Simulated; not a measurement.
# Simulated STM of Rh(111)-(2x2)-Mn surface alloy, part 3 of 3

Wanted: filled- and empty-state images of Rh(111)-(2x2)-Mn surface alloy.

Plane-wave DFT, PBEsol, built-in PAW (the session's first sound run).

So far, work function, upper face (eV): step 2 (relaxing the slab, PBEsol) 5.10; step 3 (images and spectra, PBEsol) 5.09; step 4 (another functional: hamiltonian.xc = "rpbe") 4.78; step 5 (another functional: hamiltonian.xc = "r2scan") 4.91.

### 7. A changed input: basis.ecutrho_ratio = 9

Another changed input: it repeats the earlier run that gave the images with basis.ecutrho_ratio to 9; its output block differs too.

Contents of input.yaml:

```yaml
crystal:
  lattice:
    - [5.374011537, 0.0, 0.0]
    - [2.6870057685, 4.6540305113, 0.0]
    - [0.0, 0.0, 23.8817930688]
  atoms:
    - { symbol: Rh, position: [0.0, 0.0, 0.3559196739] }
    - { symbol: Rh, position: [0.0, 0.5, 0.3559196739] }
    - { symbol: Rh, position: [0.5, 0.0, 0.3559196739] }
    - { symbol: Rh, position: [0.5, 0.5, 0.3559196739] }
    - { symbol: Rh, position: [0.1666666667, 0.1666666667, 0.4477859343] }
    - { symbol: Rh, position: [0.1666666667, 0.6666666667, 0.4477859343] }
    - { symbol: Rh, position: [0.6666666667, 0.1666666667, 0.4477859343] }
    - { symbol: Rh, position: [0.6666666667, 0.6666666667, 0.4477859343] }
    - { symbol: Rh, position: [0.3338092552, 0.3338092552, 0.5378198948] }
    - { symbol: Rh, position: [0.3338092552, 0.8323814896, 0.5378198948] }
    - { symbol: Rh, position: [0.8323814896, 0.3338092552, 0.5378198948] }
    - { symbol: Rh, position: [0.8333333333, 0.8333333333, 0.5379902402] }
    - { symbol: Rh, position: [-0.0008800461, -0.0008800461, 0.6272314539] }
    - { symbol: Rh, position: [-0.0008800461, 0.5017600922, 0.6272314539] }
    - { symbol: Rh, position: [0.5017600922, -0.0008800461, 0.6272314539] }
    - { symbol: Mn, position: [0.5, 0.5, 0.6286719934], spin: 3.5 }
magnetization:
  spin_polarized: true
kpoints:
  mp_grid: { grid: [12, 12, 1] }
hamiltonian:
  xc: pbesol
scf:
  occupations: { method: fermi_dirac, width: 0.05 }
  convergence: { dr2_threshold: 1.0e-09 }
  n_extra_bands: 31
efield:
  axis: 3
  dipole_correction: true
  ramp_position: 0.97
  ramp_width: 0.06
output:
  band_densities: [{ e_range: [-0.5, 0] }, { e_range: [0, 0.5] }]
  write_potential: true
  write_density: true
  volumetric_format: npy
basis:
  ecutrho_ratio: 9
```

On the command line:

```console
dft run input.yaml --threads 4 --pin off --max-ram 12288MiB --backend cpu --events-out ev --progress --plain --runs-dir out
```

Wall time 5.3 min (4 threads of Intel Xeon Platinum 8259CL at 2.50GHz (Skylake/Cascade Lake), shared host); peak memory 5.3 GiB.

This step gave:

```
energy at zero smearing        : -98942.5721 eV
total moment                   : 2.750 μB
work function, upper face      : 5.093 eV
work function, lower face      : 5.306 eV
dipole along the normal        : 0.02938 e·Å
decay constant at -0.5 V       : 1.225 Å⁻¹
decay constant at +0.5 V       : 1.155 Å⁻¹
step between the vacuum levels : -0.2126 eV
```

Tip height over the top atom over a1 and a2. Constant current at the density 7.487e-04 e/Å^3, sample bias -0.5 V.

Ten even steps from '0' (2.34 Å) to '9' (2.61 Å):
```
999876544567899999887788999
999876544456789999888778899
998876544445678999888777889
888776543334567888888777788
887765433223456777887777778
777665432222334566777777777
776654322111123455667778887
776554321100012234566788888
876654321000001123456788888
887654321000000112345678999
988754321000000001235678999
998764321000000001124578999
999865421000000000123467899
999876431100000000012356789
999876532100000000001345678
888876542110000000001234567
777776543211000000001223456
666665543321110000011223445
555555544332211111112233444
444444444444332222222334444
544444445555544333333445555
554444445566665444444556666
665444445677776655555667777
776544445678888776656677888
887654445678999887666778899
988765445678999988777788999
998765545678999998877788999
```
Columns: a1 from 0 to 0.963; rows upwards: a2 from 0 to 0.963.

Tip height over the top atom over a1 and a2. Constant current at the density 7.024e-04 e/Å^3, sample bias -0.5 V, tip polarisation 0.4 along the up spin.

Ten even steps from '0' (2.38 Å) to '9' (2.61 Å):
```
999875444567899998776667899
999876444456789998876667789
888876433345678888876666778
787765432233567777776666677
776655332122345667766666666
666554321111223455666666666
655443211000012334556666666
665432210000001123445667777
765432100000000012345677887
876532100000000001234577888
987643100000000000123567899
998653210000000000013467899
998764310000000000012357899
999865320000000000001246789
999875421000000000000235678
888876431000000000000123567
777766432100000000000123456
666665443210000000000112345
555555443321100000001122344
444444444433221100011233344
444444444444433211122334444
544333445566554332223455665
655433445667766543334556777
776543445678887665444567888
887654445678998876555667899
998754445678999987665678899
998765445678999998766677899
```
Columns: a1 from 0 to 0.963; rows upwards: a2 from 0 to 0.963.

Tip height over the top atom over a1 and a2. Constant current at the density 9.010e-04 e/Å^3, sample bias +0.5 V.

Ten even steps from '0' (2.22 Å) to '9' (2.63 Å):
```
999987766788999998776667899
999987766678899998876666789
899887666667889998776656678
888887665556778888776555667
777777655445667777776655566
677766554444456677776665666
666665544333345566666666666
766665443222233455666777777
776655433221122345566777787
887665432211111234556778888
988765432210001123456778999
998876543210000012345678999
999876543210000011235678999
999987653210000001234567899
999987654321000001123467889
999987654322100001123456788
888887765432211111223445678
788877765543322222223445667
777777666554433322334455666
666666666665554433344556666
666666666776665544445566677
776666667777776655555677777
877666667788887766566678888
887766667889998876666778899
998776667889999887666778999
999877667889999988766778999
999887667789999998776678899
```
Columns: a1 from 0 to 0.963; rows upwards: a2 from 0 to 0.963.

Tip height over the top atom over a1 and a2. Constant current at the density 8.625e-04 e/Å^3, sample bias +0.5 V, tip polarisation 0.4 along the up spin.

Ten even steps from '_' (2.27 Å) to '@' (2.64 Å):
```
@@@@@@%%%%##********##%%@@@@@@@@@@%%##********##%%@@@@
@@@@@@%%%%##**++++****##%%@@@@@@@@%%####**++****##%%@@
%%@@@@%%%%##**++++++****##%%%%@@%%%%####**++++++**##%%
##%%%%%%####**++====++++**##%%%%%%%%####**++++++++**##
##########**++++========++****########****++++++++****
************++==--------====++**************++++++++**
********++++====--::::::----==++++********************
******++++====--::::......::----==++++********######**
####****++====--::..........::::--==++++****##########
%%####**++==----::....______....::--==++****##%%%%%%%%
@@%%%%##**++==--::..__________....::--==++**##%%%%@@@@
@@@@%%##**++==--::..____________....::--++**##%%@@@@@@
@@@@@@%%##**++--::..______________..::--==++**%%%%@@@@
@@@@@@%%##**++==--::..______________..::--==**##%%@@@@
@@@@@@@@%%##**==--::..______________....--==++**##%%@@
@@@@@@%%%%##**++==--::..____________....::--==++**##%%
%%%%%%%%%%##**++==--::::....______......::--==++****##
############**++++==----::::..........::::--====++****
****######******++++====----::::::::::::----====++++**
******************++++++====------------====++++++++**
******++++++**************++++====--======++++********
******++++++++****########****++++======++****########
####****++++++**####%%%%%%####****++++++++**####%%%%%%
%%%%##****++++**####%%%%@@%%%%####****++****##%%%%%%%%
@@%%%%##********####%%@@@@@@@@%%%%##********##%%@@@@@@
@@@@%%%%##********##%%@@@@@@@@@@%%####******##%%@@@@@@
@@@@@@%%##********##%%@@@@@@@@@@@@%%##******####%%@@@@
```
Columns: a1 from 0 to 0.963; rows upwards: a2 from 0 to 0.963.

```
                                                     quantity  this run  earlier run  difference
                               work function, upper face (eV)     5.093        5.093      8.9e-6
                               work function, lower face (eV)     5.306        5.306     -3.5e-5
                                dipole along the normal (e·Å)   0.02938      0.02938     -3.5e-6
                                            total moment (μB)     2.750        2.750     -7.6e-5
                               decay constant at -0.5 V (Å⁻¹)     1.225        1.226     -8.0e-4
               corrugation at -0.5 V, setpoint from 2.5 Å (Å)    0.2688       0.2682      6.3e-4
corrugation at -0.5 V, setpoint from 2.5 Å, polarised tip (Å)    0.2328       0.2322      5.5e-4
                               decay constant at +0.5 V (Å⁻¹)     1.155        1.156     -8.6e-4
               corrugation at +0.5 V, setpoint from 2.5 Å (Å)    0.4135       0.4135     -3.4e-5
```

Nothing in the table moves by 0.01 in its unit (for the dipole 0.5 % and 5e-5 e·Å). The run took 21 SCF cycles against 19.

### 8. Results

| Property | Result |
| --- | --- |
| work function | 5.09 eV |
| filled states, sample bias -0.1 V, setpoint the mean density at 2.5 Å | corrugation 0.38 Å, highest over Rh |
| filled states, sample bias -0.1 V, setpoint the mean density at 4 Å | corrugation 0.36 Å, highest over Rh |
| filled states, sample bias -0.5 V, setpoint the mean density at 2.5 Å | corrugation 0.27 Å, highest over Rh |
| filled states, sample bias -0.5 V, setpoint the mean density at 4 Å | corrugation 0.16 Å, highest over Rh |
| filled states, sample bias -1 V, setpoint the mean density at 2.5 Å | corrugation 0.17 Å, highest over Rh |
| filled states, sample bias -1 V, setpoint the mean density at 4 Å | corrugation 0.099 Å, highest over Rh |
| empty states, sample bias +0.1 V, setpoint the mean density at 2.5 Å | corrugation 0.31 Å, highest over Rh |
| empty states, sample bias +0.1 V, setpoint the mean density at 4 Å | corrugation 0.22 Å, highest over Rh |
| empty states, sample bias +0.5 V, setpoint the mean density at 2.5 Å | corrugation 0.41 Å, highest over Rh |
| empty states, sample bias +0.5 V, setpoint the mean density at 4 Å | corrugation 0.17 Å, highest over Rh |
| empty states, sample bias +1 V, setpoint the mean density at 2.5 Å | corrugation 0.34 Å, highest over Rh |
| empty states, sample bias +1 V, setpoint the mean density at 4 Å | corrugation 0.15 Å, highest over Rh |

What this shows: The bright spots lie over Rh in the filled states and over Rh in the empty states, with corrugations from 0.099 to 0.41 Å. Between 3 and 5 Å the density falls as exp(−2κz) with κ from 1.13 to 1.25 Å⁻¹, so the current drops by a factor of 9.6 to 12 per ångström. A spin-polarised tip changes the corrugation; over all biases run the largest change is from 0.36 to 0.28 Å. Windows of 0.1 eV or less hold few states of the mesh, so their images are sensitive to sampling. The Tersoff-Hamann model takes an s-wave tip and leaves out forces between tip and sample. Images nearer than 3 Å are at the edge of what it can describe. The in-plane cell was held at the value typed in, not relaxed. The magnetic order is the one reached from the typed start; other orders were not compared. Spin-orbit coupling is left out, which matters for the bands of elements this heavy.

[Logs are printed without paths, hosts, clocks, repeated set-up lines and the standing remarks that a program may print on its own settings, such as how far it seeks lower states.]

[Hosts, paths, dates, database ids (printed as entryN), source tags and the programs' standing remarks are cut or masked in the printed files.]
